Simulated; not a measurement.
Computed results, one entry a study.

```cif
data_tase2
_symmetry_space_group_name_H-M 'P 1'
_symmetry_Int_Tables_number 1
_cell_length_a 3.4370
_cell_length_b 3.4370
_cell_length_c 21.3606
_cell_angle_alpha 90.000
_cell_angle_beta 90.000
_cell_angle_gamma 120.000
_cell_volume 218.53
loop_
_atom_site_label
_atom_site_type_symbol
_atom_site_fract_x
_atom_site_fract_y
_atom_site_fract_z
_atom_site_occupancy
Se1 Se 0.33333 0.66667 0.42134 1
Ta2 Ta 0.00000 0.00000 0.50000 1
Se3 Se 0.33333 0.66667 0.57866 1
_calc_subject '2H-TaSe2 monolayer in a perpendicular field'
_calc_method 'plane-wave DFT, PBE-D3(BJ), built-in PAW (and 1 further level or step)'
_calc_program 'unnamed code'
_calc_settings_of_one_run 'cutoff 420 eV, 18×18×1 k-mesh, smearing width 0.02585 eV, 1 layers, stack 2H-TaSe2 monolayer'
_calc_cost '4 runs, 3.8 min in all on 2 threads of Arm Neoverse V1, shared host (the runs of this entry)'
_calc_notes 'The program’s warnings: xc potential rough in thin density. The first relaxation ran with spin and lost its moment, and the later runs have none; other magnetic states were not tried. Spin-orbit coupling is left out, which matters for the bands of elements this heavy.'
_calc_gap_without_field 'none'
_calc_work_function_upper_face '5.35 eV'
_calc_equivalent_conductor_thickness_atoms_held '5.60 Å'
```

[Logs are printed without paths, hosts, clocks, repeated set-up lines and the standing remarks that a program may print on its own settings, such as how far it seeks lower states.]

[Hosts, paths, dates, database ids (printed as entryN), source tags and the programs' standing remarks are cut or masked in the printed files.]

[Maps of the electrostatic potential energy from the program leave out the sawtooth potential of an applied field or a dipole correction, so their vacuum need not be flat; planar profiles and work functions include it.]
